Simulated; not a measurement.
## How settings change the result for random rock-salt (Hf, Nb, Zr, Ti)C solid solution (64 atoms)

Aim: see how far forces, energy and pressure of random rock-salt (Hf, Nb, Zr, Ti)C solid solution (64 atoms) move when the settings change, and what each change costs. A setting counts as converged where the r.m.s. difference of forces stays under 1 % of the r.m.s. force.

Program: an electronic-structure code. Level of theory: Kohn-Sham DFT, PBE, PAW (set soft_2), plane waves. Results are calculated unless marked as measured.

Most raw output is cut from this account.

### Step 1. The starting structure

The cell holds 64 atoms: 10 Ti, 32 C, 7 Zr, 8 Nb and 7 Hf. Its edges and angles: a = 9.028 Å, b = 9.028 Å, c = 9.028 Å, α = 90.0°, β = 90.0°, γ = 90.0°. It derives from HfC and ZrC, NbC and TiC. Rock-salt lattice (a = 4.514 Å, the mean of the end members), 2 x 2 x 2 cells, metal sites filled at random with 7 Hf, 8 Nb, 7 Zr, 10 Ti; not relaxed, displaced by a Gaussian of 0.02 Å.

What the set-up can't give: The host structure and its lattice constant were typed by rule, without a check against the phase diagram. Spin–orbit coupling is left out, which matters for the levels of the heavy elements.

### Step 2. Plane-wave single point

This run is the reference for what follows, at a cutoff of 420 eV.

Contents of input.yaml:

```yaml
crystal:
  lattice:
    - [9.028, 0.0, 0.0]
    - [0.0, 9.028, 0.0]
    - [0.0, 0.0, 9.028]
  atoms:
    - { symbol: Ti, position: [0.00125, 0.00141, 0.99962] }
    - { symbol: C, position: [0.25394, 0.00154, 0.00398] }
    - { symbol: Zr, position: [0.00234, 0.24932, 0.25256] }
    - { symbol: C, position: [0.24996, 0.24691, 0.24953] }
    - { symbol: Nb, position: [0.25436, 6.0e-05, 0.25173] }
    - { symbol: C, position: [0.00331, 0.9986, 0.24944] }
    - { symbol: Ti, position: [0.25055, 0.24862, 0.99961] }
    - { symbol: C, position: [0.00075, 0.24996, 0.99489] }
[... 52 atom lines left out ...]
    - { symbol: Hf, position: [0.74675, 0.49813, 0.75077] }
    - { symbol: C, position: [0.49832, 0.50214, 0.75269] }
    - { symbol: Zr, position: [0.75148, 0.74972, 0.50151] }
    - { symbol: C, position: [0.50255, 0.74757, 0.49963] }
kpoints:
  mp_grid: { grid: [2, 2, 2] }
hamiltonian:
  xc: pbe
scf:
  occupations: { method: gaussian, width: 0.025 }
output:
  forces: true
  stress: true
  populations: intrinsic
  dos:
    method: { smearing: { sigma: 0.1 } }
    de: 0.1
    projected: { site_lists: { C: [C], Hf: [Hf], Nb: [Nb], Ti: [Ti], Zr: [Zr] } }
  eigenvalues: true
  bader: true
  write_density: true
  write_potential: true
  volumetric_format: npy
```

Command:

```console
$ dft run input.yaml --threads 4 --pin off --max-ram 8192MiB --backend cpu --events-out ev --progress --plain --runs-dir out
```

The job ended after 4.9 min (4 threads of Arm Neoverse V2, shared host; peak memory 6 GiB; 19 min of CPU time).

Read from the output:

```yaml
free_energy: -208828.7545 eV
free_energy_per_atom: -3262.9493 eV/atom
scf_cycles: 10
pressure: 3.661 GPa
r_m_s_force_component: 0.5325 eV/Å
longest_force: 1.54 eV/Å
fermi_energy: 17.64 eV
levels_partly_filled_by_over_2_per_cent: 7
```

The r.m.s. force component of 0.53 eV/Å and the pressure of 3.7 GPa set the scale for the differences below.

### Step 3. Functional LDA

LDA has no gradient correction and tends to overbind.

This step: Kohn-Sham DFT, LDA, PAW (set soft_2), plane waves.

input.yaml, the sections that differ from step 2:

```yaml
hamiltonian:
  xc: lda
output:
  forces: true
  stress: true
  populations: true
  dos:
    method: { smearing: { sigma: 0.08 } }
    de: 0.1
    projected: { site_lists: { C: [C], Hf: [Hf], Nb: [Nb], Ti: [Ti], Zr: [Zr] } }
  eigenvalues: true
# crystal, kpoints, scf: as in step 2
```

Run time: 2.4 min. Hardware: 4 threads; peak memory 5.9 GiB.

Forces differ from the reference by 33 meV/Å r.m.s., 6.1 % of their size; the pressure by -12 GPa.

### Step 4. Functional r2SCAN (500 eV)

The meta-GGA r2SCAN uses the kinetic energy density as well as the density and its gradient. Besides, the cutoff goes from 420 to 500 eV.

This step: Kohn-Sham DFT, r2SCAN, PAW (set soft_2), plane waves.

Edit input.yaml of step 3 so:

```diff
@@ -10,3 +10,3 @@
 hamiltonian:
-  xc: lda
+  xc: r2scan
 scf:
```

The job ended after 4.7 min (4 threads; peak memory 5.7 GiB; 18 min of CPU time).

The program notes that it cut back its work space to fit the memory limit.

Forces differ from the reference by 31 meV/Å r.m.s., 5.8 % of their size; the pressure by -0.72 GPa.

### Step 5. Γ point alone

Γ alone is the cheapest sampling; it is sound only if the cell is large enough.

This step: Kohn-Sham DFT, PBE, PAW (set soft_2), plane waves.

Edit input.yaml of step 4 so:

```diff
@@ -8,5 +8,5 @@
 kpoints:
-  mp_grid: { grid: [2, 2, 2] }
+  mp_grid: { grid: [1, 1, 1] }
 hamiltonian:
-  xc: r2scan
+  xc: pbe
 scf:
```

Run time: 17 s. Hardware: 4 threads; peak memory 1 GiB; 61 s of CPU time.

Forces differ from the reference by 104 meV/Å r.m.s., 19 % of their size, far over a tolerance of 1 %; the energy by +68 meV/atom and the pressure by -1.1 GPa. The setting is coarser than the default on purpose.

### Step 6. Cutoff 300 eV

A lower cutoff means fewer plane waves; the question is what that does to the forces. It goes from 420 to 300 eV.

Edit input.yaml of step 5 so:

```diff
@@ -8,3 +8,3 @@
 kpoints:
-  mp_grid: { grid: [1, 1, 1] }
+  mp_grid: { grid: [2, 2, 2] }
 hamiltonian:
@@ -22 +22,3 @@
   eigenvalues: true
+basis:
+  ecutwfc: "300 eV"
```

Wall time 93 s (4 threads); peak memory 3.9 GiB; 5.9 min of CPU time.

The program notes that the cutoff lies under the one recommended for these potentials.

Forces differ from the reference by 19 meV/Å r.m.s., 3.6 % of their size, over a tolerance of 1 %; the energy by +101 meV/atom and the pressure by +1.2 GPa. The setting is coarser than the default on purpose.

### Step 7. Cutoff 350 eV

A lower cutoff means fewer plane waves; the question is what that does to the forces. It goes from 420 to 350 eV.

Edit input.yaml of step 6 so:

```diff
@@ -23,2 +23,2 @@
 basis:
-  ecutwfc: "300 eV"
+  ecutwfc: "350 eV"
```

It took 1.9 min on 4 threads; peak memory 4.7 GiB.

Forces differ from the reference by 3.4 meV/Å r.m.s., 0.63 % of their size, within a tolerance of 1 %; the energy by +17 meV/atom and the pressure by +0.11 GPa.

### Step 8. Dispersion D3(BJ)+ATM

Semilocal functionals miss long-range dispersion, so a term for it is added. Such a term doesn't depend on the density, so the levels stay.

This step: Kohn-Sham DFT, PBE+D3(BJ) with three-body term, PAW (set soft_2), plane waves.

Edit input.yaml of step 7 so:

```diff
@@ -11,2 +11,3 @@
   xc: pbe
+  dispersion: d3bjatm
 scf:
@@ -22,3 +23 @@
   eigenvalues: true
-basis:
-  ecutwfc: "350 eV"
```

The job ended after 2.3 min (4 threads; peak memory 6 GiB; 9.1 min of CPU time).

Forces differ from the reference by 2.1 meV/Å r.m.s., 0.39 % of their size; the pressure by -5.0 GPa.

### Step 9. What each setting buys

Differences are against the plane-wave reference (Kohn-Sham DFT, PBE, PAW (set soft_2), plane waves), whose r.m.s. force component is 0.533 eV/Å. Energies are set beside the reference only for runs with its functional, potentials and electron count. The program adds a Pulay correction for the finite basis to its stress, so pressure follows the cutoff otherwise than in a code without one. Times are for 4 threads of Arm Neoverse V2, shared host. The reference's time includes Bader charges and grids, which some other runs skip.

| run | Δ force, r.m.s. (meV/Å) | share of r.m.s. force (%) | Δ energy (meV/atom) | Δ pressure (GPa) | cycles | time | host memory (GiB) |
| --- | --- | --- | --- | --- | --- | --- | --- |
| reference | - | - | - | - | 10 | 4.9 min | 6.0 |
| functional LDA | 32.6 | 6.13 | - | -11.8 | 10 | 2.4 min | 5.9 |
| functional r2SCAN (500 eV) | 30.9 | 5.81 | - | -0.724 | 12 | 4.7 min | 5.7 |
| Γ point alone | 104 | 19.5 | 68.2 | -1.13 | 12 | 17 s | 1.0 |
| cutoff 300 eV | 19.1 | 3.60 | 101 | 1.24 | 9 | 93 s | 3.9 |
| cutoff 350 eV | 3.37 | 0.632 | 17.0 | 0.111 | 10 | 1.9 min | 4.7 |
| dispersion D3(BJ)+ATM | 2.08 | 0.392 | - | -5.05 | 10 | 2.3 min | 6.0 |

### Step 10. The reference in detail

The comparisons rest on this run, so its electronic structure is set out here.

Length of the force by element:

| element | coordination | atoms | mean length of the force (eV/Å) | spread | least | most |
| --- | --- | --- | --- | --- | --- | --- |
| C | all | 32 | 0.967 | 0.293 | 0.252 | 1.54 |
| Hf | all | 7 | 0.647 | 0.273 | 0.269 | 1.04 |
| Nb | all | 8 | 1.03 | 0.241 | 0.643 | 1.37 |
| Ti | all | 10 | 0.518 | 0.266 | 0.173 | 0.970 |
| Zr | all | 7 | 0.868 | 0.33 | 0.314 | 1.22 |

Intrinsic-atomic-orbital charges by element:

| element | coordination | atoms | mean charge (e) | spread | least | most |
| --- | --- | --- | --- | --- | --- | --- |
| C | all | 32 | -0.737 | 0.0371 | -0.808 | -0.677 |
| Hf | all | 7 | 0.641 | 0.007 | 0.629 | 0.649 |
| Nb | all | 8 | 0.694 | 0.0102 | 0.672 | 0.707 |
| Ti | all | 10 | 0.886 | 0.0041 | 0.877 | 0.891 |
| Zr | all | 7 | 0.668 | 0.0053 | 0.663 | 0.676 |

Charge against the make-up of the first shell:

| Ti neighbours of C | atoms | mean charge (e) |
| --- | --- | --- |
| 0 | 4 | -0.688 |
| 1 | 11 | -0.71 |
| 2 | 7 | -0.739 |
| 3 | 5 | -0.77 |
| 4 | 5 | -0.797 |

Bader charges by element:

| element | coordination | atoms | mean Bader charge (e) | spread | least | most |
| --- | --- | --- | --- | --- | --- | --- |
| C | all | 32 | -1.80 | 0.0356 | -1.88 | -1.72 |
| Hf | all | 7 | 1.93 | 0.0065 | 1.91 | 1.93 |
| Nb | all | 8 | 1.76 | 0.0238 | 1.72 | 1.79 |
| Ti | all | 10 | 1.69 | 0.0085 | 1.67 | 1.70 |
| Zr | all | 7 | 1.88 | 0.007 | 1.87 | 1.89 |

Density of states as counts of states in windows of 1 eV (from the Fermi level), total and the larger projections:

| from (eV) | to (eV) | total | C p | Ti d | Nb d | Hf d | C s | Hf f |
| --- | --- | --- | --- | --- | --- | --- | --- | --- |
| -18 | -14 | 0.0 | 0.0 | 0.0 | 0.0 | 0.0 | 0.0 | 0.0 |
| -14 | -13 | 0.1 | 0.0 | 0.0 | 0.0 | 0.0 | 0.0 | 0.0 |
| -13 | -12 | 3.3 | 0.1 | 0.0 | 0.0 | 0.0 | 1.3 | 0.1 |
| -12 | -11 | 110.5 | 0.4 | 0.3 | 1.1 | 0.7 | 7.8 | 95.5 |
| -11 | -10 | 36.3 | 0.5 | 1.6 | 2.7 | 2.6 | 20.6 | 1.8 |
| -10 | -9 | 11.7 | 0.1 | 0.6 | 0.4 | 0.4 | 8.3 | 0.4 |
| -9 | -7 | 0.0 | 0.0 | 0.0 | 0.0 | 0.0 | 0.0 | 0.0 |
| -7 | -6 | 5.4 | 2.4 | 0.3 | 0.8 | 0.5 | 0.2 | 0.0 |
| -6 | -5 | 24.3 | 11.7 | 1.4 | 3.8 | 1.9 | 0.7 | 0.0 |
| -5 | -4 | 30.1 | 16.3 | 1.7 | 4.7 | 2.1 | 0.5 | 0.0 |
| -4 | -3 | 75.2 | 38.8 | 8.5 | 10.9 | 6.5 | 1.0 | 0.0 |
| -3 | -2 | 46.7 | 23.9 | 9.4 | 3.5 | 4.1 | 0.6 | 0.1 |
| -2 | -1 | 9.8 | 5.2 | 1.6 | 1.2 | 0.7 | 0.0 | 0.0 |
| -1 | 0 | 7.9 | 3.4 | 1.7 | 1.5 | 0.5 | 0.0 | 0.0 |
| 0 | 1 | 31.7 | 9.0 | 9.8 | 6.8 | 2.1 | 0.4 | 0.0 |
| 1 | 2 | 41.8 | 6.5 | 20.5 | 8.7 | 2.2 | 0.5 | 0.0 |

The stored curve holds about 361 of the 618 electrons; the rest, give or take the few that broadening carries across the Fermi level, lie in deeper levels below its range.

The levels nearest the highest filled one (over half full), pooled over k-points and spins:

| level less the highest filled one (eV) | occupation |
| --- | --- |
| -0.0394 | 1.99 |
| -0.0356 | 1.98 |
| -0.0324 | 1.97 |
| -0.0168 | 1.80 |
| -0.01 | 1.64 |
| 0 | 1.27 |
| 0.0178 | 0.508 |
| 0.0194 | 0.45 |
| 0.0254 | 0.273 |
| 0.0363 | 0.087 |
| 0.0466 | 0.022 |
| 0.0479 | 0.018 |

Valence density in the ac plane at fractional y = 0.496, with atoms of Nb and C and Hf and Zr and Ti within 0.2 Å of it. It is the smooth field of the valence electrons, not physical close to the nuclei.

Ten steps, logarithmic in the rise over the least value, from '0' (0 e/Å³) to '9' (30 e/Å³), each cell a mean:
```
6531233321479862123331245
4310122210256531012211024
1100011100012210011110001
2100023200012210024420011
3210256531123321268852123
3321367641233321479973123
3321367631133321379963123
2210134310122210146641012
1100011100001100012210001
3200012100013210012210013
5421123320146531123321135
5531233321367751133332245
5531233321257641123331245
4310122210034410012211024
2100011100001100011110001
2100134310012110023320011
3211478741133321145542123
3322589862233321256653133
3311489852233321256652123
2210256531122210134431112
2100012200011100012210011
3210112110124310012210013
5521133321368741123321145
6531233321489962133332256
```
Columns run along a (9.0 Å), rows up along c (9.0 Å). Atoms in or near the plane, at fractional coordinates: Nb at (0.00, 0.00), C at (0.25, 0.00), Hf at (0.25, 0.25), C at (0.00, 0.25), Zr at (0.00, 0.50), C at (0.25, 0.50), Ti at (0.25, 0.75), C at (0.00, 0.75), Hf at (0.50, 0.00), C at (0.75, 0.00), Nb at (0.75, 0.25), C at (0.49, 0.25), Ti at (0.50, 0.50), C at (0.75, 0.50) and more.

(Part 1 of 2 ends here.)

[Logs are printed without paths, hosts, clocks, repeated set-up lines and the standing remarks that a program may print on its own settings, such as how far it seeks lower states.]

[Hosts, paths, dates, database ids (printed as entryN), source tags and the programs' standing remarks are cut or masked in the printed files.]
